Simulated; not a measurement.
## Simulated STM of V(110)-(rectangular two-atom cell)-P, hollow site: cost of one run

Plane-wave DFT, LDA, built-in PAW; Tersoff-Hamann images. The cell holds 9 atoms.

Contents of input.yaml:

```yaml
crystal:
  lattice:
    - [4.2709249584, 0.0, 0.0]
    - [0.0, 3.02, 0.0]
    - [0.0, 0.0, 25.6248922313]
  atoms:
    - { symbol: V, position: [0.0, 0.0, 0.3317087121] }
    - { symbol: V, position: [0.5, 0.5, 0.3317087121] }
    - { symbol: V, position: [0.0, 0.5, 0.4150441837] }
    - { symbol: V, position: [0.5, 0.0, 0.4150441837] }
    - { symbol: V, position: [-0.0001413132, 0.0, 0.4895273476] }
    - { symbol: V, position: [0.499809014, 0.5, 0.4926170431] }
    - { symbol: V, position: [-0.000221277, 0.5, 0.5622760497] }
    - { symbol: V, position: [0.4997762795, 0.0, 0.5762107076] }
    - { symbol: P, position: [0.9997217003, 0.0, 0.6288524658] }
kpoints:
  mp_grid: { grid: [14, 20, 1] }
hamiltonian:
  xc: lda
scf:
  occupations: { method: fermi_dirac, width: 0.05 }
  convergence: { dr2_threshold: 1.0e-08 }
  n_extra_bands: 20
efield:
  axis: 3
  dipole_correction: true
  ramp_position: 0.97
  ramp_width: 0.06
output:
  band_densities: [{ e_range: [-1.0, 0] }, { e_range: [0, 1.0] }]
  write_potential: true
  write_density: true
  volumetric_format: npy
```

Command:

```bash
dft run input.yaml --threads 2 --pin off --max-ram 3072MiB --backend cpu --events-out ev --progress --plain --runs-dir out
```

The cutoff in use is 420 eV. For reference, a run of the same kind (9 atoms, 9 k-points, 75 bands and 6,377 plane waves; 12 SCF cycles) took 14 s and 0.73 GiB on the same hardware.

Q: Estimate wall time and peak memory on 2 threads of Intel Xeon Platinum 8488C (Sapphire Rapids), shared host.

A cutoff of 420 eV is a sphere of radius 10.5 Å⁻¹, so a cell of 331 Å³ holds about V·G³/6π² = 6,459 plane waves. At two electrons a band, the 109 electrons need 55 bands, and 20 more are carried. Symmetry cuts the 14×20×1 mesh from 280 to 88 points. The run has 88 k-points, 75 bands and 6,377 plane waves. Taking the work of a cycle as k-points × spins × bands × plane waves, that is 9.8 times the reference, or 2.2 min at the reference's 12 cycles. The run needed 10 SCF cycles, which makes it about 1.8 min. One copy of the wavefunctions takes 0.63 GiB at 16 bytes a coefficient, against 0.064 GiB in the reference; grids, projectors and work arrays come on top. Measured: about 1.9 min, with a peak of 2.3 GiB. The estimate holds within 25 %.

[Logs are printed without paths, hosts, clocks, repeated set-up lines and the standing remarks that a program may print on its own settings, such as how far it seeks lower states.]

[Hosts, paths, dates, database ids (printed as entryN), source tags and the programs' standing remarks are cut or masked in the printed files.]
